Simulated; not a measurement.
# Ir(100)-(2×1) missing row: vacuum decay of the filled states and change of tunnelling current per ångström

A tunnelling microscope holds its height by the current, so the change of current per ångström fixes how a ripple in the current translates into a height on the surface. The case here is the missing-row (2×1) structure of Ir(100), imaged at a sample bias of −0.4 V, where electrons leave filled states of the metal. It is a model surface: the clean face is known to prefer a different reconstruction, with a quasi-hexagonal top layer.

Energies E are counted from the Fermi level, and heights z from the top atoms. The work function and the reference decay constant are computed in the local density approximation (LDA).

| quantity | symbol | value | unit | origin |
| --- | --- | --- | --- | --- |
| work function of the upper face | φ | 5.456 | eV | computed [1] |
| sample bias: states between the Fermi level and eV count | V | −0.4 | V | chosen condition |
| middle of the range of heights, 3 to 5 Å over the top atoms, in which the decay is read | z | 4 | Å | chosen condition |
| computed decay constant: half the slope of ln(density) between 3 and 5 Å | κ_ref | 1.287 | 1/Å | computed [1] |

[1] Computed: unnamed code, plane-wave DFT, LDA, built-in PAW; Tersoff-Hamann images.

Constants: ħ^2/2m_0 = 3.81 eV Å².

## A student's solution (contains a mistake)

Decay constant at the Fermi level:

κ_F = √(5.456/3.81) = 1.197 1/Å

Mean energy of the states seen:

E₀ = 3.81 × 1.197/4 = 1.140 eV

⟨E⟩ = −0.4 − 1.140 + (−0.4)/(exp(−0.4/1.140) − 1) = −0.188 eV

Decay constant there, then with parallel momenta:

κ = √((5.456 + 0.188)/3.81) = 1.217 1/Å

κ_app = 1.217 + 1/(2 × 4) = 1.342 1/Å

The current therefore falls over one ångström by the factor

f = exp(1.342 × 1) = 3.83

*The tutor's comments follow.*

## The current follows the density, not the wave function

The last line is wrong. The constant κ_app describes the decay of an amplitude, while the current goes as the density, which is the amplitude squared. The exponent lacks a factor of 2.

The size of the answer could have given the warning. Vacuum tunnelling over a barrier of a few electronvolts changes the current by about a decade per ångström, and the solution finds little more than half a decade.

## Decay of one state in a flat potential

Outside the metal the potential is taken as flat at the vacuum level. A state with parallel wavevector k then decays as

ψ ∝ exp(−√(κ² + k²) z), with ħ²κ²/2m₀ = φ − E

At the Fermi level and k = 0 this gives

κ_F = √(2m₀φ)/ħ = √(5.456/3.81) = 1.197 1/Å

In the Tersoff-Hamann approximation the current is proportional to the density, at the centre of the tip, of all states in the bias window.

## Which energies the tip sees

Higher states meet a lower barrier and reach farther out. Differentiating the barrier relation gives dκ/dE = −1/(2κ·ħ²/2m₀). With κ linearised about the Fermi level, the density exp(−2κz) therefore carries a weight exp(E/E₀), where

E₀ = (ħ²/2m₀) κ_F/z = 3.81 × 1.197/4 = 1.140 eV

For a density of states that is constant over the window, the weighted mean energy is

⟨E⟩ = eV − E₀ + eV/(exp(eV/E₀) − 1)

Here eV is the electron charge times the bias, −0.4 eV. The exponential is exp(−0.3509) = 0.7041, so

⟨E⟩ = −1.540 + 0.4/0.2959 = −0.188 eV

This lies just above the middle of the window, as it should when the window is narrow compared with E₀. The decay constant at this energy is

κ = √((φ − ⟨E⟩)/(ħ²/2m₀)) = √(5.644/3.81) = 1.217 1/Å

## Parallel momentum steepens the decay

States with k ≠ 0 decay faster. If all k have equal weight at z = 0, the substitution q = √(κ² + k²) turns their sum into

(1/2π) ∫ q exp(−2qz) dq = κ/(4πz) · exp(−2κz) · [1 + 1/(2κz)]

with q running from κ to infinity. The bracket is set to 1; keeping it would raise the decay constant by only about 0.01 1/Å. The factor 1/z adds 1/z to the logarithmic slope of the density, and half of that to the decay constant:

κ_app = κ + 1/(2z) = 1.217 + 1/8 = 1.342 1/Å

The current falls over one ångström by

f = exp(2κ_app · 1 Å) = exp(2 × 1.342) = 14.6

and one decade of current corresponds to

d₁₀ = ln(10)/(2κ_app) = 2.303/2.684 = 0.858 Å

## The decay in the full calculation

The reference is not a measurement. It is the density of the same window from a plane-wave LDA calculation, averaged over planes parallel to the surface.

Computed planar mean of the density of the window (computed: unnamed code, plane-wave DFT, LDA, built-in PAW; Tersoff-Hamann images):

| height over the top atom (Å) | density (e/Å³) |
| --- | --- |
| 3.000 | 2.424×10⁻⁴ |
| 3.500 | 6.854×10⁻⁵ |
| 4.000 | 1.899×10⁻⁵ |
| 4.500 | 5.198×10⁻⁶ |
| 5.000 | 1.414×10⁻⁶ |

A straight line fitted by least squares to the logarithms of these five densities has a slope whose half is κ_ref = 1.287 1/Å. Read as a simple barrier, this slope would mean

φ_app = (ħ²/2m₀) κ_ref² = 3.81 × 1.287² = 6.31 eV

That is 0.85 eV above the work function from the same calculation, so the slope of such a curve cannot be taken directly as a work function.

| quantity | by hand | reference | unit | hand value less reference |
| --- | --- | --- | --- | --- |
| decay constant, zero parallel momentum | 1.217 | 1.287 (a) | 1/Å | −0.070 (−5.4 %) |
| decay constant with the sum over parallel momenta | 1.342 | 1.287 (a) | 1/Å | +0.055 (+4.3 %) |
| fall of the current for one ångström | 14.6 | 13.1 (a) | – | +1.50 (+11.5 %) |

(a) Full calculation, as in [1].

## What separates estimate and calculation

The computed decay lies between the two estimates, somewhat nearer to the one with the sum over parallel momenta. It is too fast for states with k = 0: even those at the bottom of the window would gain only about 0.02 1/Å over the mean. Parallel momentum is therefore needed, but the full sum overshoots.

The table points to a reason. The density falls by a factor of about 3.5 over the lowest half ångström and by about 3.7 over the highest. In a flat potential the planar mean is a sum of falling exponentials with positive weights, and such a sum can only decay more slowly with height, because its fastest parts die first. The computed steepening thus argues that the potential has not yet reached the vacuum level. The exchange-correlation tail still holds it down, which slows the decay near the surface. From dκ/dE, a potential roughly half an electronvolt below the vacuum level would account for the whole excess of 0.055 1/Å; that depth is inferred, not shown.

The origin of z is a second doubt. It should be the plane where all k weigh alike, which is known only to about an ångström, and such a shift changes κ_app by 0.03 to 0.04 1/Å. A plane deeper in the metal would close somewhat less than half of the gap, and one farther out would widen it. Neither can produce the steepening.

## What a microscope would find

For this model surface the amplitude decays with a constant of about 1.3 1/Å and the density at twice that rate, so the current drops by a factor of 13 to 15 when the tip withdraws by one ångström. Both estimate and reference use the same LDA work function, so their agreement does not test it.

With a real tip the barrier is set by the mean of the two work functions and is lowered by the image force, which LDA lacks. A tip of lower work function would give a smaller factor. The planar mean also hides the rows: over a ridge the current falls somewhat faster than the mean, and over a trough more slowly, because the corrugation itself dies out with height.

The same law gives the decay constant for empty states at the opposite bias. It should be slightly smaller, since those states lie closer to the vacuum level, and the full calculation agrees: it is smaller by about 0.04 1/Å. For states very close to the Fermi level, however, the calculation finds the order reversed, with the filled states decaying more slowly. The tiny difference in energy cannot cause this, so equal weights for all parallel momenta are only a rough assumption. The reversed difference is also about 0.04 1/Å, not much less than the excess of the estimate, so unequal weights may contribute to that excess too.

Measured cost of this study's runs, whether or not they are used above (LDA, Ir, 7 atoms, cutoff 420 eV), all on 2 threads of Arm Neoverse N1, shared host:

| run | k-mesh | wall time |
| --- | --- | --- |
| relaxation of atoms | 5×10×1 | 3.5 min |
| SCF and DOS | 12×22×1 | 5 min |
